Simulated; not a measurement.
## Collinear magnetic orders of 1 ML Mn on Ru(0001), fcc site, 2 substrate layers

Does 1 ML Mn on Ru(0001), fcc site, 2 substrate layers prefer parallel or opposed moments?

Method: PBE; plane-wave spin-polarised DFT, collinear, PAW, relaxation of atoms; PAW set soft_1.

## (1) The structure

The cell holds 3 atoms: 2 Ru and 1 Mn. Its edges and angles: a = 2.706 Å, b = 2.706 Å, c = 18.248 Å, α = 90.0°, β = 90.0°, γ = 120.0°. pseudomorphic film on a typed substrate lattice, hard-sphere layer spacings, unrelaxed, 14 A of vacuum. Vacuum lies along c.

## (2) A first, coarse relaxation

The free atoms are relaxed at fixed cell.

Input file input.yaml:

```yaml
crystal:
  lattice:
    - [2.7058, 0.0, 0.0]
    - [-1.3529, 2.343292, 0.0]
    - [0.0, 0.0, 18.24788]
  atoms:
    - { symbol: Ru, position: [0.0, 0.0, 0.383606] }
    - { symbol: Ru, position: [0.666667, 0.333333, 0.500932] }
    - { symbol: Mn, position: [0.333333, 0.666667, 0.616394], spin: 3.5 }
magnetization:
  spin_polarized: true
kpoints:
  mp_grid: { grid: [10, 10, 1] }
hamiltonian:
  xc: pbe
  pseudopotentials: { kind: paw, paw: { folder: soft_1 } }
scf:
  occupations: { method: fermi_dirac, width: 0.1 }
  lower_state_search: "off"
relax:
  adjacent_minimum: "off"
  f_tol: 0.05
  max_steps: 40
```

Command:

```console
$ dft run input.yaml --threads 4 --pin off --max-ram 8192MiB --backend cpu --events-out ev --progress --plain --runs-dir out
```

Numbers of over 12 decimals in the logs are rounded to 6 here.

The program printed:

```text
Warning: the atoms were moved onto the symmetric positions of the space group found under crystal.symmetry.tolerance 1.0e-5 (fractional; no operation is sought that the atoms, as they stand in a round, miss by more than twice it, and no atom is moved by as much as it), and the run uses the moved positions. Before a round's move an operation carried an atom to 2.71e-6 Å from where it should land, the largest such dist [...]
Engine: dft, aarch64-unknown-linux-gnu
Pseudopotentials: kind: paw
Pseudopotential: Ru, paw, valence charge 16, recommended cutoff 420 eV (normal), soft_1/Ru.paw
Pseudopotential: Mn, paw, valence charge 15, recommended cutoff 420 eV (normal), soft_1/Mn.paw
Functional definition: PBE
  parameter kappa = 0.804
  parameter beta = 0.066725
  exchange = pbe_x(kappa = kappa, mu = beta*pi^2/3)
  correlation = pbe_c(beta = beta)
Crystal: 3 atoms, lattice volume = 115.700 Å³
Basis set: ecut = 420 eV, 2287 PW (Γ), exchange–correlation on 40×40×250 points (8 copies of the dense FFT grid, shifted against one another)
Bands: 31, of which v1, the nominal top of the filled ones, is band 24 counted from 1 (23 counted from 0)
Symmetry: 6 space group operations
Space group: P3m1 (ITA 156), of the structure as read, at distance tolerance 4.9e-5 Å
Magnetic group: BNS 156.49 (UNI 1279), of the structure as read, at distance tolerance 4.9e-5 Å
k-points: 14 of 100 (time reversal used)
Non-local potential: Ru, projectors of the file, l = 0: 3, l = 1: 2, l = 2: 2, l = 3: 1
Non-local potential: Mn, projectors of the file, l = 0: 3, l = 1: 2, l = 2: 3, l = 3: 1
PAW form: soft (Blöchl's): semilocal exchange-correlation on the pseudo side does not see the compensation charge
PAW one-centre angular grid: Ru, 590 points (default); XC on 64 Gauss nodes
PAW one-centre angular grid: Mn, 590 points (default); XC on 64 Gauss nodes
Initial density: superposition of atomic densities (neutral atoms: chi_scale 0, normalization atom)
Starting moments: Σ|m| = 3.5 μB on 1 of 3 sites
Initial wavefunctions: pseudopotential atomic-orbital guess
Functional: x = pbe(κ = 0.804, μ = 0.219515), c = pbe(β = 0.066725)
SCF iter   1: F=—  HF=-15657.740710 eV  |F-HF|=—  |Δ(HF+E_count)|=         —  Δρ=1.04e-1 (↑5.67e-2 ↓1.04e-1)  dr2=1.30e2  dr2_m=1.00e0  M=2.300 μB ∫|m|=2.452 μB  β_m=0.30  ethr=3.10e-3  ⟨swp⟩=7.9  Hψ=4186  notcnv=0
preconditioner: auto → LDOS  [metal: Δε(μ)=0.058 eV  Ē_g=5.533 eV  σ=0.100 eV  W_gap=0.14  n_scr=12 (ndim 8)  ℏωp=16.6 eV  f_vac=0.558  D(μ)=3.02/eV (n_scr^D=12)]
spin=Collinear: LDOS preconditioning applied to the charge; magnetization (m = ρ↑ − ρ↓) channel mixes plain (no charge-response kernel on spin).
SCF iter   2: F=—  HF=-15655.048529 eV  |F-HF|=—  |Δ(HF+E_count)|=    2.69e0  Δρ=6.46e-2 (↑3.91e-2 ↓6.46e-2)  dr2=6.04e1  dr2_m=2.85e-1  M=2.560 μB ∫|m|=2.776 μB  β_m=0.30  ethr=3.10e-3  ⟨swp⟩=2.5  Hψ=1860  notcnv=0
SCF iter   3: F=—  HF=-15653.980723 eV  |F-HF|=—  |Δ(HF+E_count)|=    1.07e0  Δρ=1.80e-2 (↑1.34e-2 ↓1.80e-2)  dr2=2.08e0  dr2_m=6.44e-2  M=3.390 μB ∫|m|=3.641 μB  β_m=0.30  ethr=3.10e-3  ⟨swp⟩=3.9  Hψ=1995  notcnv=0
SCF iter   4: F=—  HF=-15653.906932 eV  |F-HF|=—  |Δ(HF+E_count)|=   7.38e-2  Δρ=1.00e-2 (↑1.00e-2 ↓6.22e-3)  dr2=1.11e0  dr2_m=1.56e-2  M=3.220 μB ∫|m|=3.540 μB  β_m=0.30  ethr=3.10e-3  ⟨swp⟩=2.5  Hψ=1402  notcnv=0
SCF iter   5: F=—  HF=-15653.908670 eV  |F-HF|=—  |Δ(HF+E_count)|=   1.74e-3  Δρ=5.66e-3 (↑3.45e-3 ↓5.66e-3)  dr2=1.04e-1  dr2_m=1.71e-2  M=3.279 μB ∫|m|=3.645 μB  β_m=0.30  ethr=2.37e-3  ⟨swp⟩=1.9  Hψ=937  notcnv=0
SCF iter   6: F=—  HF=-15653.922114 eV  |F-HF|=—  |Δ(HF+E_count)|=   1.34e-2  Δρ=3.58e-3 (↑3.58e-3 ↓2.71e-3)  dr2=5.29e-3  dr2_m=9.75e-3  M=3.254 μB ∫|m|=3.659 μB  β_m=0.30  ethr=2.22e-4  ⟨swp⟩=2.1  Hψ=1273  notcnv=0
Mixer restart at iter 6: flushing history
spin-set hold released at iteration 6 (the charge has settled, or the pull on large starting moments outlasts its swing): the magnetisation degrees of freedom join the quasi-Newton model from the next iteration; the mixer history was flushed
SCF iter   7: F=—  HF=-15653.927353 eV  |F-HF|=—  |Δ(HF+E_count)|=   5.24e-3  Δρ=2.68e-3 (↑2.68e-3 ↓2.43e-3)  dr2=2.46e-3  dr2_m=6.64e-3  M=3.253 μB ∫|m|=3.690 μB  β_m=0.65  ethr=1.12e-5  ⟨swp⟩=1.7  Hψ=1069  notcnv=0
SCF iter   8: F=—  HF=-15653.935873 eV  |F-HF|=—  |Δ(HF+E_count)|=   8.52e-3  Δρ=1.58e-3 (↑1.00e-3 ↓1.58e-3)  dr2=5.51e-3  dr2_m=1.69e-3  M=3.245 μB ∫|m|=3.765 μB  β_m=0.82  ethr=5.23e-6  ⟨swp⟩=2.0  Hψ=1583  notcnv=0
SCF iter   9: F=—  HF=-15653.938412 eV  |F-HF|=—  |Δ(HF+E_count)|=   2.54e-3  Δρ=1.14e-3 (↑1.14e-3 ↓7.34e-4)  dr2=2.39e-3  dr2_m=3.43e-4  M=3.220 μB ∫|m|=3.811 μB  β_m=0.61  ethr=5.23e-6  ⟨swp⟩=3.1  Hψ=1921  notcnv=0
SCF iter  10: F=—  HF=-15653.938552 eV  |F-HF|=—  |Δ(HF+E_count)|=   1.40e-4  Δρ=4.34e-4 (↑4.34e-4 ↓1.76e-4)  dr2=1.47e-4  dr2_m=7.74e-5  M=3.214 μB ∫|m|=3.839 μB  β_m=0.80  ethr=5.09e-6  ⟨swp⟩=2.3  Hψ=1319  notcnv=0
SCF iter  11: F=—  HF=-15653.938598 eV  |F-HF|=—  |Δ(HF+E_count)|=   4.65e-5  Δρ=2.05e-4 (↑2.05e-4 ↓1.69e-4)  dr2=6.78e-5  dr2_m=2.34e-5  M=3.207 μB ∫|m|=3.851 μB  β_m=0.88  ethr=3.12e-7  ⟨swp⟩=2.3  Hψ=1600  notcnv=0
SCF iter  12: F=—  HF=-15653.938613 eV  |F-HF|=—  |Δ(HF+E_count)|=   1.45e-5  Δρ=1.13e-4 (↑1.13e-4 ↓7.49e-5)  dr2=2.48e-5  dr2_m=6.02e-6  M=3.203 μB ∫|m|=3.853 μB  β_m=0.89  ethr=1.33e-7  ⟨swp⟩=4.9  Hψ=2879  notcnv=0
SCF iter  13: F=-15653.938585 eV  HF=-15653.938616 eV  |F-HF|=3.09e-5  |Δ(HF+E_count)|=   2.71e-6  Δρ=7.14e-5 (↑7.14e-5 ↓5.94e-5)  dr2=3.37e-5  dr2_m=2.87e-6  M=3.199 μB ∫|m|=3.855 μB  ethr=5.28e-8  ⟨swp⟩=4.0  Hψ=2599  notcnv=0
SCF 1 converged in 13 iterations: F = -15653.938585 eV  dr2 = 3.37e-5
[...]
relax step   1: F+E_penalty+E_count = -15653.93858464 eV  Δ(F+E_penalty+E_count) = +0.000e0 eV  max|allowed force component| = 8.779e-1 eV/Å  Δτ_max = 0.0000 Å  (13 SCF iters, dr2 threshold 6.25e-5 eV, accepted)
[...]
relax step   2: F+E_penalty+E_count = -15653.97537595 eV  Δ(F+E_penalty+E_count) = -3.679e-2 eV  max|allowed force component| = 3.092e-1 eV/Å  Δτ_max = 0.0474 Å  (7 SCF iters, dr2 threshold 4.82e-5 eV, accepted)
[...]
relax step   4: F+E_penalty+E_count = -15653.98559176 eV  Δ(F+E_penalty+E_count) = -1.022e-2 eV  max|allowed force component| = 5.289e-2 eV/Å  Δτ_max = 0.0417 Å  (11 SCF iters, accepted)
[...]
relax step   5: F+E_penalty+E_count = -15653.98574822 eV  Δ(F+E_penalty+E_count) = -1.565e-4 eV  max|allowed force component| = 2.338e-3 eV/Å  Δτ_max = 0.0040 Å  (8 SCF iters, accepted)
SCF converged after 8 iterations
Magnetization: 3.4499 μB (25.2250 up, 21.7750 down)
Absolute magnetization: 3.9927 μB (∫|ρ↑−ρ↓|, with the PAW one-centre terms)
Spin contamination: 0.4331 ħ² per cell (⟨S²⟩ above its minimum at these occupations)
Per-site moments (μB) at R_I (Å): [(-0.095772, 1.063937), (-0.114660, 1.063937), (3.448945, 1.116143)]
Free energy (F): -15653.985748 eV
Harris-Foulkes:  -15653.985748 eV  (|F-HF|=1.13e-8)
Internal energy: -15653.846730 eV  (E = F + TS)
E sigma→0 (E₀):  -15653.916239 eV
Entropy (-TS):   -0.139018 eV (-46.339 meV/atom)
Fermi energy:    4.512747 eV
--- Per-component energies (eV) ---
  E_band       = -1098.951232
  E_kinetic    = 1232.424459
  E_local      = -46819.153683  (includes V_loc(G=0)·N_el)
  E_nonlocal   = 1290.408091
  E_hartree    = 22343.619143
  E_xc         = -445.320887
  E_vxc        = -564.257801  (∫ρ·V_xc dr)
  E_paw        = -8333.041054  (= ΣΔE_a)
  E_vpaw       = -925.619146  (= ΣTr[D̂ρ^β])
  E_aug_tail   = 0.001406  (compensation charges beyond the density's cutoff)
  E_ewald      = 15077.215796
  E_smearing   = -0.139018  (= −TS)
  E_closure    = -0.000000  (closes the sum)
  Σ components = -15653.985748   (vs F -15653.985748, Δ=0.00e0)
--- Forces (eV/Å), atoms counted from 1 ---
  atom   1  Ru     0.00000000    -0.00000000    -0.00234831
  atom   2  Ru     0.00000000     0.00000000     0.00166942
  atom   3  Mn     0.00000000     0.00000000     0.00064802
  max |Σ_I F_I| component: 3.09e-5 eV/Å
--- Relaxed structure (5 steps of the walk, 4 accepted, 0 SCFs on fresh bases) ---
  F+E_penalty+E_count = -15653.98574822 eV   max|allowed force component| = 2.338e-3 eV/Å
  atoms:
    - { symbol: Ru, position: [1.5131614193290679e-19, 3.026322838658138e-19, 0.384656] }
    - { symbol: Ru, position: [0.666667, 0.333333, 0.497125] }
    - { symbol: Mn, position: [0.333333, 0.666667, 0.619151] }
```

Run time: 12 s. Hardware: 4 threads of Arm Neoverse V2, shared host; peak memory 0.4 GiB.

The steps of the relaxation:

| step | energy less that of the first step (eV) | largest force component (eV/Å) |
| --- | --- | --- |
| 1 | 0.0000 | 0.8779 |
| 2 | -0.0368 | 0.3092 |
| 3 | -0.0124 | 0.4740 |
| 4 | -0.0470 | 0.0529 |
| 5 | -0.0472 | 0.0023 |

Relaxation step 3 was tried and not accepted.

The run keeps the 6 symmetry operations that it works with, so distortions that break them were not tested.

The atoms that moved most (Å):

| atom | dx | dy | dz | length |
| --- | --- | --- | --- | --- |
| Ru2 | 0.000 | 0.000 | -0.069 | 0.069 |
| Mn3 | 0.000 | 0.000 | 0.050 | 0.050 |
| Ru1 | 0.000 | 0.000 | 0.019 | 0.019 |

The relaxed structure:

```
Ru Mn
1.0
     2.70580    0.00000    0.00000
    -1.35290    2.34329    0.00000
     0.00000    0.00000   18.24788
Ru Mn
2 1
Cartesian
  0.0000 0.0000 7.0192
  1.3529 0.7811 9.0715
  0.0000 1.5622 11.2982
```

The relaxation ends 16 meV an atom lower, with a largest force component of 0.0023 eV/Å.

## (3) Relaxation

Starting from the last geometry, the atoms are relaxed further.

input.yaml, the sections that differ from step 2:

```yaml
crystal:
  lattice:
    - [2.70580027, 0.0, 0.0]
    - [-1.35290013, 2.34329177, 0.0]
    - [0.0, 0.0, 18.24788]
  atoms:
    - { symbol: Ru, position: [0.0, 0.0, 0.38465612] }
    - { symbol: Ru, position: [0.66666667, 0.33333333, 0.49712537] }
    - { symbol: Mn, position: [0.33333333, 0.66666667, 0.61915051], spin: 3.5 }
kpoints:
  mp_grid: { grid: [14, 14, 1] }
relax:
  adjacent_minimum: "off"
  f_tol: 0.01
  max_steps: 60
# magnetization, hamiltonian, scf: as in step 2
```

The program printed:

```text
[...]
Crystal: 3 atoms, lattice volume = 115.700 Å³
Basis set: ecut = 420 eV, 2287 PW (Γ), exchange–correlation on 40×40×250 points (8 copies of the dense FFT grid, shifted against one another)
Bands: 31, of which v1, the nominal top of the filled ones, is band 24 counted from 1 (23 counted from 0)
Symmetry: 6 space group operations
[...]
k-points: 24 of 196 (time reversal used)
[...]
Starting moments: Σ|m| = 3.5 μB on 1 of 3 sites
[...]
SCF iter   1: F=—  HF=-15657.516605 eV  |F-HF|=—  |Δ(HF+E_count)|=         —  Δρ=9.59e-2 (↑5.57e-2 ↓9.59e-2)  dr2=1.13e2  dr2_m=7.39e-1  M=2.402 μB ∫|m|=2.553 μB  β_m=0.30  ethr=3.10e-3  ⟨swp⟩=8.2  Hψ=7285  notcnv=0
[...]
SCF iter  15: F=-15653.971456 eV  HF=-15653.971456 eV  |F-HF|=2.67e-7  |Δ(HF+E_count)|=   4.07e-8  Δρ=9.12e-6 (↑9.12e-6 ↓7.64e-6)  dr2=3.86e-7  dr2_m=1.67e-8  M=3.318 μB ∫|m|=4.072 μB  ethr=5.32e-9  ⟨swp⟩=4.1  Hψ=4516  notcnv=0
SCF 1 converged in 15 iterations: F = -15653.971456 eV  dr2 = 3.86e-7
[...]
relax step   1: F+E_penalty+E_count = -15653.97145607 eV  Δ(F+E_penalty+E_count) = +0.000e0 eV  max|allowed force component| = 1.054e-1 eV/Å  Δτ_max = 0.0000 Å  (15 SCF iters, dr2 threshold 2.50e-6 eV, accepted)
[...]
relax step   2: F+E_penalty+E_count = -15653.97187998 eV  Δ(F+E_penalty+E_count) = -4.239e-4 eV  max|allowed force component| = 2.475e-2 eV/Å  Δτ_max = 0.0063 Å  (5 SCF iters, dr2 threshold 6.94e-7 eV, accepted)
[...]
relax step   4: F+E_penalty+E_count = -15653.97188032 eV  Δ(F+E_penalty+E_count) = -3.327e-7 eV  max|allowed force component| = 2.472e-2 eV/Å  Δτ_max = 0.0000 Å  (8 SCF iters, accepted)
[...]
relax step   6: F+E_penalty+E_count = -15653.97193443 eV  Δ(F+E_penalty+E_count) = -5.411e-5 eV  max|allowed force component| = 1.001e-2 eV/Å  Δτ_max = 0.0036 Å  (7 SCF iters, accepted)
[...]
relax step   7: F+E_penalty+E_count = -15653.97193921 eV  Δ(F+E_penalty+E_count) = -4.782e-6 eV  max|allowed force component| = 9.542e-5 eV/Å  Δτ_max = 0.0007 Å  (4 SCF iters, accepted)
SCF converged after 4 iterations
Magnetization: 3.3032 μB (25.1516 up, 21.8484 down)
Absolute magnetization: 4.0691 μB (∫|ρ↑−ρ↓|, with the PAW one-centre terms)
[...]
Per-site moments (μB) at R_I (Å): [(-0.155186, 1.067061), (-0.158508, 1.067061), (3.426297, 1.116143)]
Free energy (F): -15653.971939 eV
[...]
Internal energy: -15653.818705 eV  (E = F + TS)
E sigma→0 (E₀):  -15653.895322 eV
Entropy (-TS):   -0.153234 eV (-51.078 meV/atom)
Fermi energy:    4.512506 eV
[...]
--- Forces (eV/Å), atoms counted from 1 ---
  atom   1  Ru     0.00000000     0.00000000    -0.00004015
  atom   2  Ru     0.00000000    -0.00000000     0.00010582
  atom   3  Mn     0.00000000    -0.00000000    -0.00003445
  max |Σ_I F_I| component: 3.12e-5 eV/Å
--- Relaxed structure (7 steps of the walk, 5 accepted, 0 SCFs on fresh bases) ---
  F+E_penalty+E_count = -15653.97193921 eV   max|allowed force component| = 9.542e-5 eV/Å
  atoms:
    - { symbol: Ru, position: [0, 0, 0.384444] }
    - { symbol: Ru, position: [0.666667, 0.333333, 0.497434] }
    - { symbol: Mn, position: [0.333333, 0.666667, 0.619055] }
```

Run time: 20 s. Hardware: 4 threads; peak memory 0.43 GiB; 74 s of CPU time.

Relaxation path:

| step | energy less that of the first step (eV) | largest force component (eV/Å) |
| --- | --- | --- |
| 1 | 0.0000 | 0.1054 |
| 2 | -0.0004 | 0.0247 |
| 3 | -0.0004 | 0.0251 |
| 4 | -0.0004 | 0.0247 |
| 5 | -0.0004 | 0.0255 |
| 6 | -0.0005 | 0.0100 |
| 7 | -0.0005 | 0.0001 |

Relaxation steps 3, 5 were tried and not accepted.

The run keeps the 6 symmetry operations that it works with, so distortions that break them were not tested.

Final coordinates:

```
Ru Mn
1.0
     2.70580    0.00000    0.00000
    -1.35290    2.34329    0.00000
     0.00000    0.00000   18.24788
Ru Mn
2 1
Direct
  0.00000 0.00000 0.38444
  0.66667 0.33333 0.49743
  0.33333 0.66667 0.61905
```

From the first step to the last the energy fell by 0.000 eV, and the largest move was 0.006 Å (Ru2).

(Part 1 of 2 ends here.)

[Logs and program files are shortened in this print: banners, set-up blocks, solver, clock and traceback lines can be left out without a mark of their own.]

[Logs are printed without paths, hosts, clocks, repeated set-up lines and the standing remarks that a program may print on its own settings, such as how far it seeks lower states.]

[Hosts, paths, dates, database ids (printed as entryN), source tags and the programs' standing remarks are cut or masked in the printed files.]

[Where a cell is said to come from a database of computed structures, the database is the Materials Project.]
